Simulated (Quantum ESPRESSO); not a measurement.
# Simulated XPS, UPS and emission spectra of MnO2, part 2 of 28

What would valence photoemission of MnO2 look like, and what sets its shape?

Quantum ESPRESSO 7.5; DFT, PBE, plane waves, ultrasoft GBRV pseudopotentials, scalar-relativistic (the session's first sound run).

So far, absolute magnetization (μB): step 2 (the base run: self-consistent run) 6.19.

## 3. The base run: levels for the DOS

The levels for the density of states are solved on the fixed potential, without another SCF cycle.

nscf.in

```
&control
  calculation = 'nscf'
  prefix = 'pes'
  outdir = './tmp'
  pseudo_dir = './pp'
  verbosity = 'high'
/
&system
  ibrav = 0
  nat = 6
  ntyp = 2
  ecutwfc = 40.0
  ecutrho = 200.0
  occupations = 'smearing'
  nbnd = 45
  smearing = 'fd'
  degauss = 0.00147
  nspin = 2
  starting_magnetization(1) = 0.267
/
&electrons
  conv_thr = 3.6e-08
  mixing_beta = 0.3
  electron_maxstep = 120
  diago_full_acc = .true.
/
ATOMIC_SPECIES
Mn 54.9380 mn_pbe_v1.5.uspp.F.UPF
O 15.9990 o_pbe_v1.2.uspp.F.UPF
CELL_PARAMETERS angstrom
 4.398300000 0.000000000 0.000000000
 0.000000000 4.398300000 0.000000000
 0.000000000 0.000000000 2.873000000
ATOMIC_POSITIONS crystal
Mn 0.500000000 0.500000000 0.500000000
Mn 0.000000000 0.000000000 0.000000000
O 0.805150000 0.194850000 0.500000000
O 0.694850000 0.694850000 0.000000000
O 0.194850000 0.805150000 0.500000000
O 0.305150000 0.305150000 0.000000000
K_POINTS automatic
8 8 14 0 0 0
```

Command:

```sh
$ OMP_NUM_THREADS=1 mpirun -n 4 pw.x -nk 4 -in nscf.in > nscf.out
```

The program printed:

```text
[banner, memory and clock lines left out]
Program PWSCF v.7.5 starts

          URL

     Atomic positions and unit cell read from directory:
     ./tmp/pes.save/

     Message from routine setup:
     using ibrav=0 with symmetry is DISCOURAGED, use correct ibrav instead

     G-vector sticks info

     bravais-lattice index     =            0
     lattice parameter (alat)  =       8.3116  a.u.
     unit-cell volume          =     375.0610 (a.u.)^3
     number of atoms/cell      =            6
     number of atomic types    =            2
     number of electrons       =        54.00
     number of Kohn-Sham states=           45
     kinetic-energy cutoff     =      40.0000  Ry
     charge density cutoff     =     200.0000  Ry
     Exchange-correlation= SLA  PW   PBE  PBE
                           (   1   4   3   4   0   0   0)

     celldm(1)=   8.311582  celldm(2)=   0.000000  celldm(3)=   0.000000
     celldm(4)=   0.000000  celldm(5)=   0.000000  celldm(6)=   0.000000

     crystal axes: (cart. coord. in units of alat)
               a(1) = (   1.000000   0.000000   0.000000 )
               a(2) = (   0.000000   1.000000   0.000000 )
               a(3) = (   0.000000   0.000000   0.653207 )

     reciprocal axes: (cart. coord. in units 2 pi/alat)
               b(1) = (  1.000000  0.000000  0.000000 )
               b(2) = (  0.000000  1.000000  0.000000 )
               b(3) = (  0.000000  0.000000  1.530908 )

     PseudoPot. # 1 for Mn read from file:
     ./pp/mn_pbe_v1.5.uspp.F.UPF
     Pseudo is Ultrasoft + core correction, Zval = 15.0
     Generated by new atomic code, or converted to UPF format
     Using radial grid of  859 points,  6 beta functions with:
                l(1) =   0
                l(2) =   0
                l(3) =   1
                l(4) =   1
                l(5) =   2
                l(6) =   2
     Q(r) pseudized with  8 coefficients,  rinner =    0.950   0.950   0.950
                                                       0.950   0.950

     PseudoPot. # 2 for O  read from file:
     ./pp/o_pbe_v1.2.uspp.F.UPF
     Pseudo is Ultrasoft + core correction, Zval =  6.0
     Generated by new atomic code, or converted to UPF format
     Using radial grid of  737 points,  5 beta functions with:
                l(1) =   0
                l(2) =   0
                l(3) =   1
                l(4) =   1
                l(5) =   2
     Q(r) pseudized with  8 coefficients,  rinner =    0.900   0.900   0.900
                                                       0.900   0.900

     atomic species   valence    mass     pseudopotential
     Mn               15.00    54.93800     Mn( 1.00)
     O                 6.00    15.99900     O ( 1.00)

     Starting magnetic structure
     atomic species   magnetization
     Mn              0.267
     O               0.000

     16 Sym. Ops., with inversion, found ( 8 have fractional translation)

                                    s                        frac. trans.

      isym =  1     identity

 cryst.   s( 1) = (     1          0          0      )
                  (     0          1          0      )
                  (     0          0          1      )

 cart.    s( 1) = (  1.0000000  0.0000000  0.0000000 )
                  (  0.0000000  1.0000000  0.0000000 )
                  (  0.0000000  0.0000000  1.0000000 )

      isym =  2     180 deg rotation - cart. axis [0,0,1]

 cryst.   s( 2) = (    -1          0          0      )
                  (     0         -1          0      )
                  (     0          0          1      )

 cart.    s( 2) = ( -1.0000000  0.0000000  0.0000000 )
                  (  0.0000000 -1.0000000  0.0000000 )
                  (  0.0000000  0.0000000  1.0000000 )

      isym =  3     180 deg rotation - cart. axis [0,1,0]

 cryst.   s( 3) = (    -1          0          0      )    f =(  0.5000000 )
                  (     0          1          0      )       (  0.5000000 )
                  (     0          0         -1      )       (  0.5000000 )

 cart.    s( 3) = ( -1.0000000  0.0000000  0.0000000 )    f =(  0.5000000 )
                  (  0.0000000  1.0000000  0.0000000 )       (  0.5000000 )
                  (  0.0000000  0.0000000 -1.0000000 )       (  0.3266035 )

      isym =  4     180 deg rotation - cart. axis [1,0,0]

 cryst.   s( 4) = (     1          0          0      )    f =(  0.5000000 )
                  (     0         -1          0      )       (  0.5000000 )
                  (     0          0         -1      )       (  0.5000000 )

 cart.    s( 4) = (  1.0000000  0.0000000  0.0000000 )    f =(  0.5000000 )
                  (  0.0000000 -1.0000000  0.0000000 )       (  0.5000000 )
                  (  0.0000000  0.0000000 -1.0000000 )       (  0.3266035 )

      isym =  5     180 deg rotation - cart. axis [1,1,0]

 cryst.   s( 5) = (     0          1          0      )
                  (     1          0          0      )
                  (     0          0         -1      )

 cart.    s( 5) = (  0.0000000  1.0000000  0.0000000 )
                  (  1.0000000  0.0000000  0.0000000 )
                  (  0.0000000  0.0000000 -1.0000000 )

      isym =  6     180 deg rotation - cart. axis [1,-1,0]

 cryst.   s( 6) = (     0         -1          0      )
                  (    -1          0          0      )
                  (     0          0         -1      )

 cart.    s( 6) = (  0.0000000 -1.0000000  0.0000000 )
                  ( -1.0000000  0.0000000  0.0000000 )
                  (  0.0000000  0.0000000 -1.0000000 )

      isym =  7      90 deg rotation - cart. axis [0,0,-1]

 cryst.   s( 7) = (     0         -1          0      )    f =(  0.5000000 )
                  (     1          0          0      )       (  0.5000000 )
                  (     0          0          1      )       (  0.5000000 )

 cart.    s( 7) = (  0.0000000  1.0000000  0.0000000 )    f =(  0.5000000 )
                  ( -1.0000000  0.0000000  0.0000000 )       (  0.5000000 )
                  (  0.0000000  0.0000000  1.0000000 )       (  0.3266035 )

      isym =  8      90 deg rotation - cart. axis [0,0,1]

 cryst.   s( 8) = (     0          1          0      )    f =(  0.5000000 )
                  (    -1          0          0      )       (  0.5000000 )
                  (     0          0          1      )       (  0.5000000 )

 cart.    s( 8) = (  0.0000000 -1.0000000  0.0000000 )    f =(  0.5000000 )
                  (  1.0000000  0.0000000  0.0000000 )       (  0.5000000 )
                  (  0.0000000  0.0000000  1.0000000 )       (  0.3266035 )

      isym =  9     inversion

 cryst.   s( 9) = (    -1          0          0      )
[...]
4.9117   6.7285   6.7285   7.2809   8.0398   8.1826   8.3102   8.3102
     8.4911   9.1260   9.5916   9.5916  10.1429  10.6605  10.7363  13.5812
    13.5812  14.3106  18.5037  21.8314  21.8314  24.3250  25.5791  25.9975
    28.4264  29.4465  29.4465  29.5840  30.7173

     occupation numbers
     1.0000   1.0000   1.0000   1.0000   1.0000   1.0000   1.0000   1.0000
     1.0000   1.0000   1.0000   1.0000   1.0000   1.0000   1.0000   1.0000
     1.0000   1.0000   1.0000   1.0000   1.0000   1.0000   1.0000   1.0000
     1.0000   1.0000   1.0000   1.0000   1.0000   1.0000   0.9992   0.0000
     0.0000   0.0000   0.0000   0.0000   0.0000   0.0000   0.0000   0.0000
     0.0000   0.0000   0.0000   0.0000   0.0000

          k = 0.0000 0.0000 0.1094 (  1591 PWs)   bands (ev):

   -71.1949 -71.1923 -39.9392 -39.9308 -39.8749 -39.8749 -39.7906 -39.7906
    -9.1481  -7.3265  -6.9347  -6.9347   2.8329   3.4636   4.1303   4.8667
     4.8667   6.8234   6.8234   7.0301   7.8685   8.1787   8.1787   8.1939
     8.5456   9.1475   9.7043   9.7043  10.0743  10.7122  10.7752  13.4666
    13.4666  14.2332  18.6795  22.0482  22.0482  24.4170  25.5764  26.0481
    28.3277  29.3874  29.4046  29.4046  30.2680

     occupation numbers
     1.0000   1.0000   1.0000   1.0000   1.0000   1.0000   1.0000   1.0000
[...]
0.0000   0.0000   0.0000   0.0000   0.0000

          k = 0.0000 0.0000 0.2187 (  1615 PWs)   bands (ev):

[...]
28.0673  28.9237  29.2585  29.2585  29.3524

     occupation numbers
[...]
0.0000   0.0000   0.0000   0.0000   0.0000

          k = 0.0000 0.0000 0.3281 (  1611 PWs)   bands (ev):

[...]
27.7343  28.4154  28.4430  28.9733  28.9733

     occupation numbers
[...]
0.0000   0.0000   0.0000   0.0000   0.0000

          k = 0.0000 0.0000 0.4374 (  1611 PWs)   bands (ev):

[...]
27.4223  27.6043  28.1760  28.5621  28.5621

     occupation numbers
[...]
0.0000   0.0000   0.0000   0.0000   0.0000

          k = 0.0000 0.0000 0.5468 (  1611 PWs)   bands (ev):

[...]
26.9522  27.1614  28.1136  28.1136  28.2678

     occupation numbers
[...]
0.0000   0.0000   0.0000   0.0000   0.0000

          k = 0.0000 0.0000 0.6561 (  1611 PWs)   bands (ev):

[...]
26.6562  26.9348  27.7458  27.7458  28.6850

     occupation numbers
[...]
0.0000   0.0000   0.0000   0.0000   0.0000

          k = 0.0000 0.0000-0.7655 (  1602 PWs)   bands (ev):

[...]
26.7563  26.7563  27.5926  27.5926  29.3396

     occupation numbers
[...]
0.0000   0.0000   0.0000   0.0000   0.0000

          k = 0.0000 0.1250 0.0000 (  1603 PWs)   bands (ev):

[...]
occupation numbers
[...]
k = 0.0000 0.1250 0.1094 (  1604 PWs)   bands (ev):

[...]
occupation numbers
[...]
k = 0.0000 0.1250 0.2187 (  1596 PWs)   bands (ev):

[...]
occupation numbers
[...]
k = 0.0000 0.1250 0.3281 (  1610 PWs)   bands (ev):

[...]
occupation numbers
[...]
k = 0.0000 0.1250 0.4374 (  1611 PWs)   bands (ev):

[...]
occupation numbers
[...]
k = 0.0000 0.1250 0.5468 (  1608 PWs)   bands (ev):

[...]
occupation numbers
[...]
k = 0.0000 0.1250 0.6561 (  1605 PWs)   bands (ev):

[...]
occupation numbers
[...]
k = 0.0000 0.1250-0.7655 (  1596 PWs)   bands (ev):

[...]
occupation numbers
[...]
k = 0.0000 0.2500 0.0000 (  1595 PWs)   bands (ev):

[...]
k = 0.0000 0.2500 0.1094 (  1604 PWs)   bands (ev):

[...]
k = 0.0000 0.2500-0.7655 (  1612 PWs)   bands (ev):

[...]
k = 0.0000 0.3750-0.7655 (  1588 PWs)   bands (ev):

[...]
k = 0.0000-0.5000 0.0000 (  1628 PWs)   bands (ev):

[...]
k = 0.0000-0.5000 0.1094 (  1614 PWs)   bands (ev):

[...]
k = 0.0000-0.5000 0.2187 (  1612 PWs)   bands (ev):

[...]
k = 0.0000-0.5000 0.3281 (  1624 PWs)   bands (ev):

[...]
k = 0.0000-0.5000 0.4374 (  1598 PWs)   bands (ev):

[...]
k = 0.0000-0.5000 0.5468 (  1594 PWs)   bands (ev):

[...]
k = 0.0000-0.5000 0.6561 (  1572 PWs)   bands (ev):

[...]
k = 0.0000-0.5000-0.7655 (  1592 PWs)   bands (ev):

[...]
k = 0.1250 0.1250-0.7655 (  1600 PWs)   bands (ev):

[...]
k = 0.1250 0.2500-0.7655 (  1592 PWs)   bands (ev):

[...]
k = 0.1250 0.3750-0.7655 (  1592 PWs)   bands (ev):

[...]
k = 0.1250-0.5000 0.0000 (  1612 PWs)   bands (ev):

[...]
0.0000   0.0000   0.0000   0.0
[... cut ...]
   1.0000   1.0000
[...]
k = 0.0000 0.1250-0.7655 (  1596 PWs)   bands (ev):

[...]
k = 0.0000 0.2500 0.6561 (  1611 PWs)   bands (ev):

[...]
k = 0.0000 0.2500-0.7655 (  1612 PWs)   bands (ev):

[...]
k = 0.0000 0.3750 0.0000 (  1614 PWs)   bands (ev):

[...]
k = 0.0000 0.3750 0.1094 (  1616 PWs)   bands (ev):

[...]
k = 0.0000 0.3750 0.2187 (  1603 PWs)   bands (ev):

[...]
k = 0.0000 0.3750 0.3281 (  1611 PWs)   bands (ev):

[...]
occupation numbers
[...]
k = 0.0000 0.3750 0.4374 (  1603 PWs)   bands (ev):

[...]
occupation numbers
[...]
k = 0.0000 0.3750 0.5468 (  1601 PWs)   bands (ev):

[...]
occupation numbers
[...]
k = 0.0000 0.3750 0.6561 (  1588 PWs)   bands (ev):

[...]
occupation numbers
[...]
k = 0.0000 0.3750-0.7655 (  1588 PWs)   bands (ev):

[...]
27.8537  27.8537  27.9293  27.9293  29.0043

     occupation numbers
[...]
0.0000   0.0000   0.0000   0.0000   0.0000

          k = 0.0000-0.5000 0.0000 (  1628 PWs)   bands (ev):

[...]
28.8132  28.8132  30.7536  30.7536  32.8032

     occupation numbers
[...]
0.0000   0.0000   0.0000   0.0000   0.0000

          k = 0.0000-0.5000 0.1094 (  1614 PWs)   bands (ev):

[...]
28.7421  28.7421  30.2539  30.2539  32.4174

     occupation numbers
[...]
0.0000   0.0000   0.0000   0.0000   0.0000

          k = 0.0000-0.5000 0.2187 (  1612 PWs)   bands (ev):

[...]
6.6398   6.6398   6.6961   6.6961   7.6315   7.6315   9.6136   9.6136
    11.8185  11.8185  12.2202  12.2202  12.7071  12.7071  13.9967  13.9967
    14.8758  14.8758  21.7983  21.7983  24.5403  24.5403  26.9438  26.9438
    28.4300  28.4300  29.5215  29.5215  31.5637

     occupation numbers
     1.0000   1.0000   1.0000   1.0000   1.0000   1.0000   1.0000   1.0000
     1.0000   1.0000   1.0000   1.0000   1.0000   1.0000   1.0000   1.0000
     1.0000   1.0000   1.0000   1.0000   1.0000   1.0000   1.0000   1.0000
     0.0000   0.0000   0.0000   0.0000   0.0000   0.0000   0.0000   0.0000
     0.0000   0.0000   0.0000   0.0000   0.0000   0.0000   0.0000   0.0000
     0.0000   0.0000   0.0000   0.0000   0.0000

          k = 0.0000-0.5000 0.3281 (  1624 PWs)   bands (
```

The job ended after 41 s (4 MPI ranks of Arm Neoverse V2, shared host).

Numbers from this step:

| Property | Result |
| --- | --- |
| Fermi energy | 10.88 eV |

(Part 2 of 28 ends here.)

[Logs are printed without paths, hosts, clocks, repeated set-up lines and the standing remarks that a program may print on its own settings, such as how far it seeks lower states.]

[Hosts, paths, dates, database ids (printed as entryN), source tags and the programs' standing remarks are cut or masked in the printed files.]

[Maps of the electrostatic potential energy from the unnamed code leave out the sawtooth potential of an applied field or a dipole correction, so their vacuum need not be flat; work functions include it.]

[Peak lists hold at most the 14 tallest peaks of each spectrum; further lines can be left out.]
